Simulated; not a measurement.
**Simulated STM of Au(110)-(2x1)-S added row**

The cell holds 10 atoms: 9 Au and 1 S. Its edges and angles: a = 4.080 Å, b = 5.770 Å, c = 23.670 Å, α = 90.0°, β = 90.0°, γ = 90.0°. Vacuum lies along c.

| Property | Result |
| --- | --- |
| method | plane-wave DFT, PBE-D3(BJ), built-in PAW; Tersoff-Hamann images (and 4 further levels or steps) |
| program | unnamed code |
| settings of one run | cutoff 420 eV, 14×10×1 k-mesh, Fermi-Dirac occupations, smearing width 0.05 eV, surface Au(110)-(2x1)-S added row, biases (-0.3, -1, -2, 0.3, 1, 2) V, heights (3.5) Å |
| cost | 6 runs, 9.2 min in all on 4 threads of Intel Xeon 6975P-C (Granite Rapids), shared host (the runs of this entry) |
| notes | This run has no spin polarisation although its electron count is odd. The program’s warnings: xc potential rough in thin density. The in-plane cell was held at the value typed in, not relaxed. Spin-orbit coupling is left out, which matters for the bands of elements this heavy. |
| work function | 5.64 eV |
| filled states, sample bias -0.3 V, setpoint the mean density at 3.5 Å | corrugation 1.3 Å, highest over S |
| filled states, sample bias -1 V, setpoint the mean density at 3.5 Å | corrugation 1.3 Å, highest over S |
| filled states, sample bias -2 V, setpoint the mean density at 3.5 Å | corrugation 1.3 Å, highest over S |
| empty states, sample bias +0.3 V, setpoint the mean density at 3.5 Å | corrugation 1.4 Å, highest over S |
| empty states, sample bias +1 V, setpoint the mean density at 3.5 Å | corrugation 1.8 Å, highest over S |
| empty states, sample bias +2 V, setpoint the mean density at 3.5 Å | corrugation 1.7 Å, highest over S |

The bright spots lie over S in the filled states and over S in the empty states, with corrugations from 1.3 to 1.8 Å. Between 3 and 5 Å the density falls as exp(−2κz) with κ from 1.15 to 1.45 Å⁻¹, so the current drops by a factor of 10 to 18 per ångström.

[Hosts, paths, dates, database ids (printed as entryN), source tags and the programs' standing remarks are cut or masked in the printed files.]
